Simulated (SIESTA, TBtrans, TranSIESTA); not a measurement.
# Transport through CO in line between two Pb chains (relaxed at zero bias, lead layers held), part 2 of 3

Aim: the current through CO in line between two Pb chains (relaxed at zero bias, lead layers held) as the bias grows, with the potential solved under bias. The current runs along the third cell vector; the first and last atoms are layers of the leads.

SIESTA 5.4.2, TranSIESTA 5.4.2 and TBtrans 5.4.2; PBE, numerical atomic orbitals (DZP), PseudoDojo norm-conserving files converted to PSML; Green functions with half-infinite leads (the session's first sound run).

So far, transmission at the Fermi level: step 5 (transmission at zero bias, case first run) 1.12; step 7 (bias 0.25 V) 1.10. Also open channels of the lead: step 5 3.00.

### 8. Self-consistent junction under bias, bias 0.5 V

This step: PBE, numerical atomic orbitals (DZP), PseudoDojo norm-conserving files converted to PSML; open system by non-equilibrium Green functions (TranSIESTA 5.4.2).

The bias moves on to 0.5 V from the last converged density.

Input file DEV.fdf:

```
SystemLabel DEV
NumberOfAtoms 12
NumberOfSpecies 3
%block ChemicalSpeciesLabel
  1 82 Pb
  2 6 C
  3 8 O
%endblock ChemicalSpeciesLabel
LatticeConstant 1.0 Ang
%block LatticeVectors
  9.000000 0.000000 0.000000
  0.000000 9.000000 0.000000
  0.000000 0.000000 31.290300
%endblock LatticeVectors
AtomicCoordinatesFormat Ang
%block AtomicCoordinatesAndAtomicSpecies
  4.500000 4.500000 1.450000 1
  4.500000 4.500000 4.350000 1
  4.500000 4.500000 7.250000 1
  4.500000 4.500000 10.042109 1
  4.500000 4.500000 12.820697 1
  4.500000 4.500000 14.978481 2
  4.500000 4.500000 16.174334 3
  4.500000 4.500000 18.578396 1
  4.500000 4.500000 21.320671 1
  4.500000 4.500000 24.040300 1
  4.500000 4.500000 26.940300 1
  4.500000 4.500000 29.840300 1
%endblock AtomicCoordinatesAndAtomicSpecies
XC.Functional GGA
XC.Authors PBE
PAO.BasisSize DZP
PAO.EnergyShift 0.01 Ry
PAO.SplitNorm 0.15
Mesh.Cutoff 300 Ry
ElectronicTemperature 300 K
Spin non-polarized
MaxSCFIterations 120
SCF.MustConverge true
SCF.DM.Tolerance 0.002
SCF.H.Tolerance 0.03 eV
TS.SCF.DM.Tolerance 0.0001
TS.SCF.H.Tolerance 3.675e-04 Ry
SCF.Mixer.Method Pulay
SCF.Mixer.Weight 0.1
SCF.Mixer.History 4
WriteMullikenPop 1
%block kgrid.MonkhorstPack
  1 0 0 0.0
  0 1 0 0.0
  0 0 5 0.0
%endblock kgrid.MonkhorstPack
%block TS.Elecs
  Left
  Right
%endblock TS.Elecs
%block TS.Elec.Left
  HS ELEC.TSHS
  DM-init bulk
  chemical-potential Left
  semi-inf-direction -A3
  electrode-position 1
  bulk true
  Eta 0.0001 eV
  Out-of-core true
  tbt.Out-of-core false
%endblock TS.Elec.Left
%block TS.Elec.Right
  HS ELEC.TSHS
  DM-init bulk
  chemical-potential Right
  semi-inf-direction +A3
  electrode-position end -1
  bulk true
  Eta 0.0001 eV
  Out-of-core true
  tbt.Out-of-core false
%endblock TS.Elec.Right
%block TS.ChemPots
  Left
  Right
%endblock TS.ChemPots
%block TS.ChemPot.Left
  mu V/2
  contour.eq
    begin
      C-Left
      T-Left
    end
%endblock TS.ChemPot.Left
%block TS.Contour.C-Left
  part circle
  from -40.0 eV + V/2 to -10 kT + V/2
  points 25
  method g-legendre
%endblock TS.Contour.C-Left
%block TS.Contour.T-Left
  part tail
  from prev to inf
  points 10
  method g-fermi
%endblock TS.Contour.T-Left
%block TS.ChemPot.Right
  mu -V/2
  contour.eq
    begin
      C-Right
      T-Right
    end
%endblock TS.ChemPot.Right
%block TS.Contour.C-Right
  part circle
  from -40.0 eV - V/2 to -10 kT - V/2
  points 25
  method g-legendre
%endblock TS.Contour.C-Right
%block TS.Contour.T-Right
  part tail
  from prev to inf
  points 10
  method g-fermi
%endblock TS.Contour.T-Right
TS.Elecs.Neglect.Principal true
TS.Contours.Eq.Pole 2.5 eV
%block TS.Contours.nEq
  neq
%endblock TS.Contours.nEq
%block TS.Contour.nEq.neq
  part line
  from -|V|/2 - 5 kT to |V|/2 + 5 kT
  delta 0.02 eV
  method mid-rule
%endblock TS.Contour.nEq.neq
SaveElectrostaticPotential true
DM.UseSaveDM true
SolutionMethod transiesta
TS.Voltage 0.5 eV
TS.SCF.dQ.Converge false
TS.Contours.nEq.Eta 0.005 eV
```

Run with:

```sh
OMP_NUM_THREADS=1 mpirun -n 4 siesta DEV.fdf > main.scf0.5.out
```

The job ended after 13 s (4 MPI ranks of Arm Neoverse V2, shared host; peak memory 1.2 GiB).

Electrostatic, mean over the points within 1.5 Å of the atoms' projections. Table of potential energy less that at 0 V, bias 0.5 V by z:

z (Å), potential energy less that at 0 V, bias 0.5 V (eV) and a bar from the least value:
```
        0      0.250 ##############################
        2      0.234 #############################
        4      0.219 ############################
        6      0.216 ############################
        8      0.255 ##############################
       10      0.066 ###################
       12      0.142 #######################
       14      0.173 #########################
       16      0.064 ###################
       18     -0.225 #
       20     -0.211 ##
       22     -0.182 ####
       24     -0.243 
       26     -0.220 #
       28     -0.228 #
       30     -0.241
```

The open region is not held to a fixed charge; it ends 0.056 electron over neutrality, which can shift levels. Over a third of the bias falls in the electrode layers or within 2 Å of them; a longer scattering region was not tried.

### 9. Transmission and current under bias, bias 0.5 V

This step: PBE, numerical atomic orbitals (DZP), PseudoDojo norm-conserving files converted to PSML; open system by non-equilibrium Green functions (TBtrans 5.4.2).

Input file TBT.fdf:

```
TS.Voltage 0.5 eV
%block TBT.k
  1 0 0 0.0
  0 1 0 0.0
  0 0 1 0.0
%endblock TBT.k
%block TBT.Contour.line
  from -2.0125 eV to 2.0125 eV
  delta 0.025 eV
  method mid-rule
%endblock TBT.Contour.line
TBT.T.Bulk true
TBT.DOS.Gf true
TBT.T.Eig 3
TBT.Elecs.Eta 0.0001 eV
TBT.DOS.A true
TBT.Current.Orb true
%include DEV.fdf
```

Run with:

```sh
OMP_NUM_THREADS=1 mpirun -n 4 tbtrans TBT.fdf > main.tbt0.5.out
```

Run time: 1.4 s. Hardware: 4 MPI ranks; peak memory 0.19 GiB.

One spin; bias 0.5 V. The transmission by energy, zero at the mean Fermi level:

| energy (eV) | transmission |
| --- | --- |
| -2.000 | 0.0178 |
| -1.900 | 0.0226 |
| -1.800 | 0.0273 |
| -1.700 | 0.0317 |
| -1.600 | 0.0361 |
| -1.500 | 0.0402 |
| -1.400 | 0.0441 |
| -1.300 | 0.0478 |
| -1.200 | 0.0512 |
| -1.100 | 0.0543 |
| -1.000 | 0.0570 |
| -0.900 | 0.0595 |
| -0.800 | 0.0616 |
| -0.700 | 0.0634 |
| -0.600 | 0.0650 |
| -0.500 | 0.0814 |
| -0.400 | 0.706 |
| -0.300 | 0.786 |
| -0.200 | 0.852 |
| -0.100 | 0.932 |
| 0.000 | 1.02 |
| 0.100 | 1.09 |
| 0.200 | 1.14 |
| 0.275 | 1.15 |
| 0.300 | 1.15 |
| 0.400 | 1.13 |
| 0.500 | 1.07 |
| 0.600 | 0.995 |
| 0.700 | 0.910 |
| 0.800 | 0.827 |
| 0.900 | 0.752 |
| 1.000 | 0.688 |
| 1.100 | 0.636 |
| 1.200 | 0.594 |
| 1.300 | 0.562 |
| 1.400 | 0.539 |
| 1.500 | 0.524 |
| 1.600 | 0.516 |
| 1.700 | 0.514 |
| 1.800 | 0.519 |
| 1.900 | 0.529 |
| 2.000 | 0.546 |

The current is 38.9 μA for both spins, so I/V is 1.00 G0. TBtrans prints one spin, half of that. By hand: Landauer's sum over the window from -0.25 to 0.25 eV: T at five even points is 0.817, 0.911, 1.02, 1.10, 1.15, Simpson's rule gives a mean of 1.00, and I ≈ 77.48 µS × 1.00 × 0.5 V = 38.9 μA, with sharp Fermi edges.

### 10. Self-consistent junction under bias, bias 0.75 V

This step: PBE, numerical atomic orbitals (DZP), PseudoDojo norm-conserving files converted to PSML; open system by non-equilibrium Green functions (TranSIESTA 5.4.2).

The bias moves on to 0.75 V from the last converged density.

DEV.fdf, as its differences from that of step 8:

```diff
@@ -136,3 +136,3 @@
 SolutionMethod transiesta
-TS.Voltage 0.5 eV
+TS.Voltage 0.75 eV
 TS.SCF.dQ.Converge false
```

Run with:

```sh
OMP_NUM_THREADS=1 mpirun -n 4 siesta DEV.fdf > main.scf0.75.out
```

The job ended after 18 s (4 MPI ranks; peak memory 1.2 GiB).

Electrostatic, mean over the points within 1.5 Å of the atoms' projections. Table of potential energy less that at 0 V, bias 0.75 V by z:

| z (Å) | potential energy less that at 0 V, bias 0.75 V (eV) |
| --- | --- |
| 0 | 0.375 |
| 2 | 0.347 |
| 4 | 0.319 |
| 6 | 0.311 |
| 8 | 0.377 |
| 10 | -0.0156 |
| 12 | 0.150 |
| 14 | 0.247 |
| 16 | 0.0888 |
| 18 | -0.361 |
| 20 | -0.349 |
| 22 | -0.305 |
| 24 | -0.369 |
| 26 | -0.335 |
| 28 | -0.342 |
| 30 | -0.361 |

The open region is not held to a fixed charge; it ends 0.043 electron over neutrality, which can shift levels. Over a third of the bias falls in the electrode layers or within 2 Å of them; a longer scattering region was not tried.

### 11. Transmission and current under bias, bias 0.75 V

This step: PBE, numerical atomic orbitals (DZP), PseudoDojo norm-conserving files converted to PSML; open system by non-equilibrium Green functions (TBtrans 5.4.2).

TBT.fdf, as its differences from that of step 9:

```diff
@@ -1,2 +1,2 @@
-TS.Voltage 0.5 eV
+TS.Voltage 0.75 eV
 %block TBT.k
```

Run with:

```sh
OMP_NUM_THREADS=1 mpirun -n 4 tbtrans TBT.fdf > main.tbt0.75.out
```

It took 1.4 s on 4 MPI ranks; peak memory 0.2 GiB.

One spin; bias 0.75 V. Transmission against energy, zero at the mean Fermi level:

| energy (eV) | transmission |
| --- | --- |
| -2.000 | 0.0141 |
| -1.800 | 0.0260 |
| -1.600 | 0.0358 |
| -1.400 | 0.0443 |
| -1.200 | 0.0516 |
| -1.000 | 0.0576 |
| -0.800 | 0.0621 |
| -0.600 | 0.0654 |
| -0.400 | 0.0698 |
| -0.200 | 0.592 |
| 0.000 | 0.828 |
| 0.200 | 1.05 |
| 0.400 | 1.15 |
| 0.600 | 1.04 |
| 0.800 | 0.845 |
| 1.000 | 0.675 |
| 1.200 | 0.564 |
| 1.400 | 0.502 |
| 1.600 | 0.479 |
| 1.800 | 0.489 |
| 2.000 | 0.532 |

The current is 45.2 μA for both spins, so I/V is 0.779 G0. TBtrans prints one spin, half of that.

### 12. Transmission and current under bias, bias 1 V

The self-consistent run for this step, of the same form as before, is left out; it ended after 18 cycles with 0.022 electron out of balance.

TBT.fdf, as its differences from that of step 11:

```diff
@@ -1,2 +1,2 @@
-TS.Voltage 0.75 eV
+TS.Voltage 1.0 eV
 %block TBT.k
```

Run with:

```sh
OMP_NUM_THREADS=1 mpirun -n 4 tbtrans TBT.fdf > main.tbt1.out
```

Elapsed: 1.4 s, on 4 MPI ranks; peak memory 0.2 GiB.

One spin; bias 1 V; set to 0 where a lead has no channel. The transmission by energy, zero at the mean Fermi level:

| energy (eV) | transmission |
| --- | --- |
| -2.000 | 0 |
| -1.900 | 0.0154 |
| -1.800 | 0.0235 |
| -1.700 | 0.0301 |
| -1.600 | 0.0359 |
| -1.500 | 0.0412 |
| -1.400 | 0.0460 |
| -1.300 | 0.0503 |
| -1.200 | 0.0542 |
| -1.100 | 0.0577 |
| -1.000 | 0.0607 |
| -0.900 | 0.0634 |
| -0.800 | 0.0656 |
| -0.700 | 0.0675 |
| -0.600 | 0.0693 |
| -0.500 | 0.0720 |
| -0.400 | 0.0712 |
| -0.300 | 0.0717 |
| -0.200 | 0.0724 |
| -0.100 | 0.426 |
| 0.000 | 0.613 |
| 0.100 | 0.800 |
| 0.200 | 0.986 |
| 0.300 | 1.14 |
| 0.400 | 1.21 |
| 0.425 | 1.21 |
| 0.500 | 1.17 |
| 0.600 | 1.06 |
| 0.700 | 0.924 |
| 0.800 | 0.796 |
| 0.900 | 0.689 |
| 1.000 | 0.605 |
| 1.100 | 0.543 |
| 1.200 | 0.497 |
| 1.300 | 0.465 |
| 1.400 | 0.445 |
| 1.500 | 0.435 |
| 1.600 | 0.434 |
| 1.700 | 0.442 |
| 1.800 | 0.461 |
| 1.900 | 0.491 |
| 2.000 | 0.538 |

The current is 47.0 μA for both spins, so I/V is 0.606 G0. TBtrans prints one spin, half of that.

### 13. Transmission and current under bias, bias 1.25 V

The self-consistent run for this step, of the same form as before, is left out; it ended after 23 cycles with 0.0077 electron out of balance. Its potential overshoots the leads' levels.

TBT.fdf, as its differences from that of step 12:

```diff
@@ -1,2 +1,2 @@
-TS.Voltage 1.0 eV
+TS.Voltage 1.25 eV
 %block TBT.k
```

Run with:

```sh
OMP_NUM_THREADS=1 mpirun -n 4 tbtrans TBT.fdf > main.tbt1.25.out
```

Wall time 1.4 s (4 MPI ranks); peak memory 0.2 GiB.

One spin; bias 1.25 V; set to 0 where a lead has no channel. The transmission by energy, zero at the mean Fermi level:

energy (eV), transmission and a bar:
```
   -2.000       0.00 
   -1.800       0.02 
   -1.600       0.03 #
   -1.400       0.05 #
   -1.200       0.06 #
   -1.000       0.06 ##
   -0.800       0.07 ##
   -0.600       0.07 ##
   -0.400       0.07 ##
   -0.200       0.07 ##
    0.000       0.42 ##########
    0.200       0.96 ########################
    0.375       1.21 ##############################
    0.400       1.21 ##############################
    0.600       0.97 ########################
    0.800       0.69 #################
    1.000       0.52 #############
    1.200       0.43 ###########
    1.400       0.40 ##########
    1.600       0.41 ##########
    1.800       0.46 ###########
    2.000       0.59 ###############
```

The current is 52.0 μA for both spins, so I/V is 0.537 G0. TBtrans prints one spin, half of that. It rests on the potential of the step before, which overshoots the leads' levels, so it shares that doubt.

### 14. Self-consistent junction under bias, bias 1.5 V

This step: PBE, numerical atomic orbitals (DZP), PseudoDojo norm-conserving files converted to PSML; open system by non-equilibrium Green functions (TranSIESTA 5.4.2).

The bias moves on to 1.5 V from the last converged density.

DEV.fdf, as its differences from that of step 10:

```diff
@@ -136,3 +136,3 @@
 SolutionMethod transiesta
-TS.Voltage 0.75 eV
+TS.Voltage 1.5 eV
 TS.SCF.dQ.Converge false
```

Run with:

```sh
OMP_NUM_THREADS=1 mpirun -n 4 siesta DEV.fdf > main.scf1.5.out
```

The job ended after 34 s (4 MPI ranks; peak memory 1.3 GiB).

Electrostatic, mean over the points within 1.5 Å of the atoms' projections. Table of potential energy less that at 0 V, bias 1.5 V by z:

z (Å), potential energy less that at 0 V, bias 1.5 V (eV) and a bar from the least value:
```
        0      0.751 ###########################
        2      0.701 ##########################
        4      0.649 ##########################
        6      0.641 #########################
        8      0.912 ##############################
       10     -0.146 ############
       12     -0.895 
       14      0.029 ###############
       16      0.052 ################
       18     -0.739 ###
       20     -0.754 ##
       22     -0.714 ###
       24     -0.749 ##
       26     -0.699 ###
       28     -0.701 ###
       30     -0.728 ###
```

The open region is not held to a fixed charge; it ends 0.0073 electron over neutrality, which is small. The potential overshoots the leads' levels inside the junction.

### 15. Transmission and current under bias, bias 1.5 V

This step: PBE, numerical atomic orbitals (DZP), PseudoDojo norm-conserving files converted to PSML; open system by non-equilibrium Green functions (TBtrans 5.4.2).

TBT.fdf, as its differences from that of step 13:

```diff
@@ -1,2 +1,2 @@
-TS.Voltage 1.25 eV
+TS.Voltage 1.5 eV
 %block TBT.k
```

Run with:

```sh
OMP_NUM_THREADS=1 mpirun -n 4 tbtrans TBT.fdf > main.tbt1.5.out
```

Wall time 1.4 s (4 MPI ranks); peak memory 0.21 GiB.

One spin; bias 1.5 V; set to 0 where a lead has no channel. Transmission against energy, zero at the mean Fermi level:

| energy (eV) | transmission |
| --- | --- |
| -2.000 | 0 |
| -1.900 | 0 |
| -1.800 | 0 |
| -1.700 | 0.0131 |
| -1.600 | 0.0258 |
| -1.500 | 0.0343 |
| -1.400 | 0.0412 |
| -1.300 | 0.0471 |
| -1.200 | 0.0521 |
| -1.100 | 0.0565 |
| -1.000 | 0.0603 |
| -0.900 | 0.0636 |
| -0.800 | 0.0665 |
| -0.700 | 0.0690 |
| -0.600 | 0.0705 |
| -0.500 | 0.0719 |
| -0.400 | 0.0730 |
| -0.300 | 0.0737 |
| -0.200 | 0.0741 |
| -0.100 | 0.0743 |
| 0.000 | 0.0744 |
| 0.100 | 0.592 |
| 0.200 | 0.963 |
| 0.300 | 1.07 |
| 0.400 | 1.00 |
| 0.500 | 0.876 |
| 0.600 | 0.747 |
| 0.700 | 0.641 |
| 0.800 | 0.561 |
| 0.900 | 0.502 |
| 1.000 | 0.461 |
| 1.100 | 0.433 |
| 1.200 | 0.417 |
| 1.300 | 0.412 |
| 1.400 | 0.416 |
| 1.500 | 0.431 |
| 1.600 | 0.458 |
| 1.700 | 0.503 |
| 1.800 | 0.571 |
| 1.900 | 0.680 |
| 2.000 | 0.867 |

The current is 49.5 μA for both spins, so I/V is 0.426 G0. TBtrans prints one spin, half of that. It rests on the potential of the step before, which overshoots the leads' levels, so it shares that doubt. By hand: Landauer's sum over the window from -0.75 to 0.75 eV: T at five even points is 0.0684, 0.0732, 0.0744, 1.03, 0.598, Simpson's rule gives a mean of 0.436, and I ≈ 77.48 µS × 0.436 × 1.5 V = 50.6 μA, with sharp Fermi edges.

### 16. Comparing the runs

The series side by side:

| bias (V) | current (A, both spins) |
| --- | --- |
| 0.25 | 2.11e-5 |
| 0.5 | 3.89e-5 |
| 0.75 | 4.52e-5 |
| 1 | 4.70e-5 |
| 1.25 | 5.20e-5 |
| 1.5 | 4.95e-5 |

The runs together. Table of transmission by energy, zero at the mean Fermi level:

| energy (eV) | 0.25 | 0.5 | 0.75 | 1 | 1.25 | 1.5 |
| --- | --- | --- | --- | --- | --- | --- |
| -2.000 | 0.0194 | 0.0178 | 0.0141 | 0 | 0 | 0 |
| -1.800 | 0.0281 | 0.0273 | 0.0260 | 0.0235 | 0.0155 | 0 |
| -1.600 | 0.0366 | 0.0361 | 0.0358 | 0.0359 | 0.0336 | 0.0258 |
| -1.400 | 0.0446 | 0.0441 | 0.0443 | 0.0460 | 0.0459 | 0.0412 |
| -1.200 | 0.0518 | 0.0512 | 0.0516 | 0.0542 | 0.0555 | 0.0521 |
| -1.000 | 0.0578 | 0.0570 | 0.0576 | 0.0607 | 0.0629 | 0.0603 |
| -0.800 | 0.0624 | 0.0616 | 0.0621 | 0.0656 | 0.0683 | 0.0665 |
| -0.600 | 0.0804 | 0.0650 | 0.0654 | 0.0693 | 0.0731 | 0.0705 |
| -0.400 | 0.849 | 0.706 | 0.0698 | 0.0712 | 0.0740 | 0.0730 |
| -0.200 | 0.956 | 0.852 | 0.592 | 0.0724 | 0.0747 | 0.0741 |
| 0.000 | 1.10 | 1.02 | 0.828 | 0.613 | 0.423 | 0.0744 |
| 0.200 | 1.16 | 1.14 | 1.05 | 0.986 | 0.960 | 0.963 |
| 0.275 | 1.15 | 1.15 | 1.11 | 1.11 | 1.12 | 1.06 |
| 0.400 | 1.10 | 1.13 | 1.15 | 1.21 | 1.21 | 1.00 |
| 0.425 | 1.08 | 1.12 | 1.15 | 1.21 | 1.20 | 0.975 |
| 0.600 | 0.963 | 0.995 | 1.04 | 1.06 | 0.967 | 0.747 |
| 0.800 | 0.819 | 0.827 | 0.845 | 0.796 | 0.685 | 0.561 |
| 1.000 | 0.702 | 0.688 | 0.675 | 0.605 | 0.519 | 0.461 |
| 1.200 | 0.620 | 0.594 | 0.564 | 0.497 | 0.434 | 0.417 |
| 1.400 | 0.572 | 0.539 | 0.502 | 0.445 | 0.402 | 0.416 |
| 1.600 | 0.549 | 0.516 | 0.479 | 0.434 | 0.408 | 0.458 |
| 1.800 | 0.547 | 0.519 | 0.489 | 0.461 | 0.460 | 0.571 |
| 2.000 | 0.560 | 0.546 | 0.532 | 0.538 | 0.591 | 0.867 |

### 17. Current against voltage

This step: PBE, numerical atomic orbitals (DZP), PseudoDojo norm-conserving files converted to PSML; open system by non-equilibrium Green functions (SIESTA post-processed).

The currents of all voltages are gathered, beside the estimate that a fixed zero-bias T(E) would give.

Current through one cell, both spins against bias:

| bias (V) | self-consistent (μA) | from the zero-bias transmission (μA) |
| --- | --- | --- |
| 0.000 | 0 | 0 |
| 0.250 | 21.1 | 21.5 |
| 0.500 | 38.9 | 42.4 |
| 0.750 | 45.2 | 62.3 |
| 1.000 | 47.0 | 81.5 |
| 1.250 | 52.0 | 100 |
| 1.500 | 49.5 | 115 |

(Continued in part 3 of 3.)

[Logs are printed without paths, hosts, clocks, repeated set-up lines and the standing remarks that a program may print on its own settings, such as how far it seeks lower states.]

[Hosts, paths, dates, database ids (printed as entryN), source tags and the programs' standing remarks are cut or masked in the printed files.]
